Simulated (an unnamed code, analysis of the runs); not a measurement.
# Scatterers in a linear Pt chain, part 5 of 5

Aim: how strongly do single defects scatter electrons in this chain?

unnamed code; DFT PBE, plane waves, PAW; relaxation of a chain's period (the session's first sound run).

So far, transmission at the energy nearest the Fermi level, one spin: step 5 (transmission) 1.30; step 7 (transmission between the leads) 1.67.

### 10. The open system

This step: DFT PBE, plane waves, PAW; transmission of a junction in a chain (unnamed code).

The transmission is computed for this geometry in the same way.

input.yaml

```yaml
crystal:
  lattice:
    - [7.5, 0.0, 0.0]
    - [0.0, 7.5, 0.0]
    - [0.0, 0.0, 30.4977103835]
  atoms:
    - { symbol: Pt, position: [0.5, 0.5, -3.0e-10] }
    - { symbol: Pt, position: [0.5, 0.5, 0.0771046792] }
    - { symbol: Pt, position: [0.5, 0.5, 0.1542093587] }
    - { symbol: Pt, position: [0.5, 0.5, 0.2313140382] }
    - { symbol: Pt, position: [0.5, 0.5, 0.3052881313] }
    - { symbol: Pt, position: [0.5, 0.5, 0.3802785578] }
    - { symbol: Hg, position: [0.5, 0.5, 0.4614476602] }
    - { symbol: Pt, position: [0.5, 0.5, 0.5426167627] }
    - { symbol: Pt, position: [0.5, 0.5, 0.6176071892] }
    - { symbol: Pt, position: [0.5, 0.5, 0.6915812822] }
    - { symbol: Pt, position: [0.5, 0.5, 0.7686859617] }
    - { symbol: Pt, position: [0.5, 0.5, 0.8457906412] }
    - { symbol: Pt, position: [0.5, 0.5, 0.9228953207] }
kpoints:
  mp_grid: { grid: [1, 1, 4] }
scf:
  occupations: { method: fermi_dirac, width: 0.05 }
hamiltonian:
  xc: pbe
output:
  transmission:
    e_range: [-2, 2]
    de: 0.035
    kmesh: [1, 1]
    reduced_basis: true
    leads: [[12, 0]]
  dos: { projected: true, e_range: [-4, 3] }
  write_potential: true
  write_density: true
  volumetric_format: npy
```

The run is started by

```console
> dft run input.yaml --threads 4 --pin off --max-ram 8192MiB --backend cpu --events-out ev --progress --plain --runs-dir out
```

Numbers of over 12 decimals in the logs are rounded to 6 here.

Output:

```text
[...]
Crystal: 13 atoms, lattice volume = 1715.496 Å³
Basis set: ecut = 420 eV, 33661 PW (Γ)
Bands: 142, of which v1, the nominal top of the filled ones, is band 118 counted from 1 (117 counted from 0)
Symmetry: 16 space group operations
[...]
k-points: 3 of 4
[...]
SCF iter   1: F=—  HF=-164057.505188 eV  |F-HF|=—  |Δ(HF+E_count)|=         —  Δρ=1.11e-2  dr2=1.95e1  ethr=1.77e-3  ⟨swp⟩=6.0  Hψ=1531  notcnv=0  defer=11
[...]
SCF iter  13: F=-164057.295041 eV  HF=-164057.295042 eV  |F-HF|=6.53e-8  |Δ(HF+E_count)|=   1.91e-8  Δρ=1.35e-6  dr2=8.70e-8  ethr=4.24e-11  ⟨swp⟩=19.3  Hψ=1423  notcnv=0
SCF 1 converged in 13 iterations: F = -164057.295041 eV  dr2 = 8.70e-8
[...]
transmission: 38 of 228 steps passed
transmission: 76 of 228 steps passed
[...]
transmission: 228 of 228 steps passed
[...]
SCF converged after 13 iterations
Free energy (F): -164057.295041 eV
[...]
Internal energy: -164057.090832 eV  (E = F + TS)
E sigma→0 (E₀):  -164057.192937 eV
Entropy (-TS):   -0.204209 eV (-15.708 meV/atom)
Fermi energy:    -2.621699 eV
[...]
--- Band table (eV) ---
  k-point 0: bands = [... 114 lower, -3.0470, -2.7152, -2.6005, -2.5634, -2.5634, -2.5372, -2.4611, -2.3273, ... 20 higher]
  k-point 1: bands = [... 114 lower, -3.0766, -2.8905, -2.6761, -2.6670, -2.6670, -2.4752, -2.3246, -2.1810, ... 20 higher]
  k-point 2: bands = [... 114 lower, -3.0998, -3.0611, -2.7638, -2.7638, -2.6554, -2.4897, -2.3211, -2.1012, ... 20 higher]
--- Transmission ---
  basis      : 497 plane waves across, 38 finite elements along
  points     : 1, standing for a mesh of 1 x 1
[...]
filled         : 47.9 meV under the level at which it is neutral
    channels       : 4.000000e0 a spin
[...]
junction   : crystal 0 to crystal 0, -0.48 to 27.67 Å
    transmission   : 1.654915e0 a spin
[...]
conductance    : 2.2843e14 S/m² at 300 K (2.2850e14 on every other energy)
[...]
resistance     : 2.5628e-3 Ω µm² beyond half of each lead's own
```

Run time: 69 s. Hardware: 4 threads of Arm Neoverse V1, shared host; peak memory 3.3 GiB.

Numbers from this step:

- energy at zero smearing: -164057.1929 eV
- transmission at the energy nearest the Fermi level, one spin: 1.655
- step of the lead's Hamiltonian: 21.2 meV
- conductance of the junction: 1.658 G₀

Table of transmission, one spin by energy, zero at the Fermi level:

energy (eV), transmission, one spin and a bar from the least value:
```
    -2.00       1.27 ########
    -1.93       1.33 ##########
    -1.90       1.00 
    -1.79       1.08 ###
    -1.69       1.20 ######
    -1.58       1.20 ######
    -1.48       1.18 ######
    -1.37       1.16 #####
    -1.23       1.15 ####
    -1.12       1.15 #####
    -1.02       1.18 #####
    -0.92       1.21 #######
    -0.81       1.25 ########
    -0.70       1.29 #########
    -0.60       1.36 ###########
    -0.56       2.01 ##############################
    -0.49       1.37 ###########
    -0.39       1.41 ############
    -0.28       1.46 ##############
    -0.18       1.52 ################
    -0.07       1.60 ##################
    -0.01       1.65 ####################
     0.07       1.71 #####################
     0.17       1.74 ######################
     0.28       1.74 ######################
     0.38       1.74 ######################
     0.48       1.70 #####################
     0.59       1.59 ##################
     0.69       1.42 #############
     0.80       1.23 #######
     0.91       1.06 ##
     1.01       1.00 
     1.11       1.00 
     1.22       1.00 
     1.36       1.00 
     1.47       1.00 
     1.57       1.00 
     1.68       1.00 
     1.78       1.00 
     1.89       1.00 
     1.99       1.00
```

Table of open channels of the lead, one spin by energy, zero at the Fermi level:

| energy (eV) | open channels of the lead, one spin |
| --- | --- |
| -2.000 | 3 |
| -1.895 | 3 |
| -1.790 | 3 |
| -1.685 | 4 |
| -1.615 | 4 |
| -1.510 | 6 |
| -1.405 | 6 |
| -1.300 | 6 |
| -1.195 | 6 |
| -1.090 | 6 |
| -0.985 | 6 |
| -0.915 | 6 |
| -0.810 | 6 |
| -0.705 | 6 |
| -0.600 | 6 |
| -0.495 | 6 |
| -0.390 | 4 |
| -0.285 | 4 |
| -0.215 | 4 |
| -0.110 | 4 |
| -0.005 | 4 |
| 0.100 | 4 |
| 0.205 | 4 |
| 0.310 | 4 |
| 0.415 | 3 |
| 0.485 | 3 |
| 0.590 | 3 |
| 0.695 | 3 |
| 0.800 | 3 |
| 0.905 | 3 |
| 1.010 | 1 |
| 1.115 | 1 |
| 1.185 | 1 |
| 1.290 | 1 |
| 1.395 | 1 |
| 1.500 | 1 |
| 1.605 | 1 |
| 1.710 | 1 |
| 1.815 | 1 |
| 1.885 | 1 |

Projected DOS an atom over height of the atomic layer and energy from the Fermi level. Layers: Pt Pt Pt Pt Pt Hg Pt Pt Pt Pt Pt Pt Pt (hydrogen named only where alone); broadened by a Gaussian of 0.15 eV, since few k-points sample the long cell.

Ten even steps from '_' (0.05 states/eV) to '@' (8.30 states/eV), each cell a mean:
```
__________________________
__________________________
....______________........
........______............
....::....__....::........
......::::__::::......::::
..__..::::__::::..__..::::
--::..::++__++::..::------
**++::--@@__@@--::++**====
==++==..++__++..==++======
--====::--__--::====--====
++**::----__----::**++****
==--==++..__..++==--======
::::##++::__::++##::::....
..__::....__....::__..____
..__..__..__..__..__..____
________..__..____________
__..______________..__....
__..______________..__....
....______________....____
::..______..______..::....
::____..__..__..____::----
```
Columns: height of the atomic layer (Å) from 2.35 to 30.5; rows upwards: energy from the Fermi level (eV) from -3.98 to 1.47.

The conductance is 1.66 G₀, with 4 channels a spin open in the lead. The lead's Hamiltonian steps by 21.2 meV, which the program lets pass, though it counts in the error estimate.

### 11. Conductance and thermopower from T(E)

This step: Landauer integrals over the computed T(E), interpolated linearly between its energies (analysis of the runs above).

This step gave:

- conductance at 300 K, interpolated from T(E): 1.658 G₀
- thermopower at 300 K: -3.382 μV/K
- Lorenz number over L0: 0.9963

T(E) held rigid; rough near sharp steps of T(E). Conductance at 300 K against shift of the leads' level:

| shift of the leads' level (eV) | conductance at 300 K (G₀) |
| --- | --- |
| -1.65 | 1.20 |
| -1.55 | 1.20 |
| -1.40 | 1.17 |
| -1.30 | 1.15 |
| -1.20 | 1.15 |
| -1.10 | 1.16 |
| -0.95 | 1.20 |
| -0.85 | 1.24 |
| -0.75 | 1.28 |
| -0.65 | 1.35 |
| -0.50 | 1.44 |
| -0.40 | 1.41 |
| -0.30 | 1.45 |
| -0.15 | 1.54 |
| -0.05 | 1.62 |
| 0.05 | 1.70 |
| 0.15 | 1.74 |
| 0.30 | 1.74 |
| 0.40 | 1.73 |
| 0.50 | 1.68 |
| 0.65 | 1.49 |
| 0.75 | 1.32 |
| 0.85 | 1.15 |
| 0.95 | 1.03 |
| 1.10 | 0.999 |
| 1.20 | 1.000 |
| 1.30 | 1.000 |
| 1.40 | 1.000 |
| 1.55 | 1.000 |
| 1.65 | 1.000 |

T(E) held rigid; rough near sharp steps of T(E). Table of thermopower at 300 K by shift of the leads' level:

shift of the leads' level (eV), thermopower at 300 K (μV/K) and a bar from the least value:
```
    -1.65       -1.5 ############
    -1.55        0.9 ################
    -1.40        1.2 ################
    -1.30        0.6 ################
    -1.20       -0.3 ##############
    -1.10       -1.2 #############
    -0.95       -2.1 ###########
    -0.85       -2.2 ###########
    -0.75       -2.5 ###########
    -0.65       -9.4 
    -0.50        8.0 ###########################
    -0.40       -1.6 ############
    -0.30       -2.6 ###########
    -0.15       -3.3 ##########
    -0.05       -3.5 #########
     0.05       -2.8 ##########
     0.15       -0.7 ##############
     0.30        0.1 ###############
     0.40        1.2 ################
     0.50        3.5 ####################
     0.65        7.8 ###########################
     0.75        9.8 ##############################
     0.85        9.8 ##############################
     0.95        5.2 #######################
     1.10        0.1 ###############
     1.20        0.0 ###############
     1.30        0.0 ###############
     1.40        0.0 ###############
     1.55        0.0 ###############
     1.65        0.0 ###############
```

The two levels move by half the bias each and T(E) is held rigid. Current from the zero-bias T(E) against bias:

| bias (V) | current from the zero-bias T(E) (μA) |
| --- | --- |
| 0.000 | 0 |
| 0.100 | 12.8 |
| 0.200 | 25.7 |
| 0.300 | 38.4 |
| 0.400 | 51.1 |
| 0.500 | 63.6 |
| 0.600 | 76.0 |
| 0.700 | 88.4 |
| 0.800 | 101 |
| 0.900 | 113 |
| 1.000 | 125 |
| 1.100 | 137 |
| 1.200 | 149 |
| 1.300 | 161 |
| 1.400 | 171 |
| 1.500 | 182 |
| 1.600 | 191 |
| 1.700 | 201 |
| 1.800 | 210 |
| 1.900 | 219 |
| 2.000 | 227 |

The thermopower is -3.38 μV/K. The Lorenz ratio is 1.00, where the Wiedemann-Franz law gives 1. Moving the level by up to 0.1 eV either way gives -3.5 to -1.8 μV/K.

### 12. What came out

| Item | Value |
| --- | --- |
| conductance of the perfect wire | 4.00 G₀ |
| conductance, two Pt replaced by Pb, 3 periods apart | 1.25 G₀ |
| thermopower, two Pt replaced by Pb, 3 periods apart | -9.08 μV/K |
| conductance, one atom moved sideways, not relaxed | 1.66 G₀ |
| thermopower, one atom moved sideways, not relaxed | 5.48 μV/K |
| conductance, one Pt replaced by Hg | 1.66 G₀ |
| thermopower, one Pt replaced by Hg | -3.38 μV/K |

What this shows: The lowest conductance comes with two Pt replaced by Pb, 3 periods apart (1.25 G₀) and the highest with one atom moved sideways, not relaxed (1.66 G₀). With two Pt replaced by Pb, 3 periods apart, 31 % of the conductance of that run's own lead (4.00 G₀) is left. With one atom moved sideways, not relaxed, 42 % of the conductance of that run's own lead (4.00 G₀) is left. With one Pt replaced by Hg, 41 % of the conductance of that run's own lead (4.00 G₀) is left. Transport is coherent and elastic here: the atoms are frozen, so scattering by vibrations plays no part. The free region is short: held atoms still bear up to 1.7 eV/Å after a relaxation. Spin-orbit coupling is left out, which matters for the bands of heavy atoms. In 2 runs the program finds the step of the lead's Hamiltonian too large, so longer leads may change the transmission. A junction with open d shells ran without spin, and none was tried there; atoms at the junction may want a moment. The lead's cell of one atom keeps the chain straight and evenly spaced; a zigzag or dimerised form may lie lower.

[Logs are printed without paths, hosts, clocks, repeated set-up lines and the standing remarks that a program may print on its own settings, such as how far it seeks lower states.]

[Hosts, paths, dates, database ids (printed as entryN), source tags and the programs' standing remarks are cut or masked in the printed files.]
